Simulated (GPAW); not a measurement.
Records of electronic-structure calculations.

```
! title: A Mn chain with a Ge atom on top of one atom: transmission at several levels
! method: GPAW LCAO, PAW setups; Landauer transmission from Green's functions with principal layers (ASE), zero bias (and 1 further level or step)
! program: GPAW 26.7.0
! settings of one run: DZP basis, PBE, grid spacing 0.18 Å, smearing width 0.1 eV, energies (-2, 2, 0.05) eV, broadening 0.0001 eV, 1×1×3 SCF mesh, 11 k-points along the leads, period 10 Å, temperature 500 K, bias (0.1, 0.2, 0.5, 1, 1.5, 2) V, collinear spin, starting moments on Mn, summing to 52 μB
! cost: 6 runs, 37 min in all on 1 thread of Arm Neoverse V1, shared host (the runs of this entry)
! notes: The geometry was built from estimated bond lengths and not relaxed, so the numbers describe this model structure. The currents use the zero-bias T(E) throughout, which holds only while the bias is small against the distance to the nearest feature. One magnetic start was tried; another order may lie lower. Within about eight thermal energies of the Fermi level ln T(E) bends sharply from one computed energy to the next, or the lead’s channel count changes, so the thermal averages, above all the thermopower, rest on an interpolation that may be rough.
! conductance: 1.36 G₀
! transmission at the Fermi level, mean of the spins: 1.29
CELL_PARAMETERS angstrom
9.00000 0.00000 0.00000
0.00000 9.00000 0.00000
0.00000 0.00000 32.50000
ATOMIC_POSITIONS crystal
Mn 0.50000 0.50000 0.03846
Mn 0.50000 0.50000 0.11538
Mn 0.50000 0.50000 0.19231
Mn 0.50000 0.50000 0.26923
Mn 0.50000 0.50000 0.34615
Mn 0.50000 0.50000 0.42308
Mn 0.50000 0.50000 0.50000
Ge 0.75373 0.50000 0.50000
Mn 0.50000 0.50000 0.57692
Mn 0.50000 0.50000 0.65385
Mn 0.50000 0.50000 0.73077
Mn 0.50000 0.50000 0.80769
Mn 0.50000 0.50000 0.88462
Mn 0.50000 0.50000 0.96154
```

[Logs are printed without paths, hosts, clocks, repeated set-up lines and the standing remarks that a program may print on its own settings, such as how far it seeks lower states.]

[Hosts, paths, dates, database ids (printed as entryN), source tags and the programs' standing remarks are cut or masked in the printed files.]
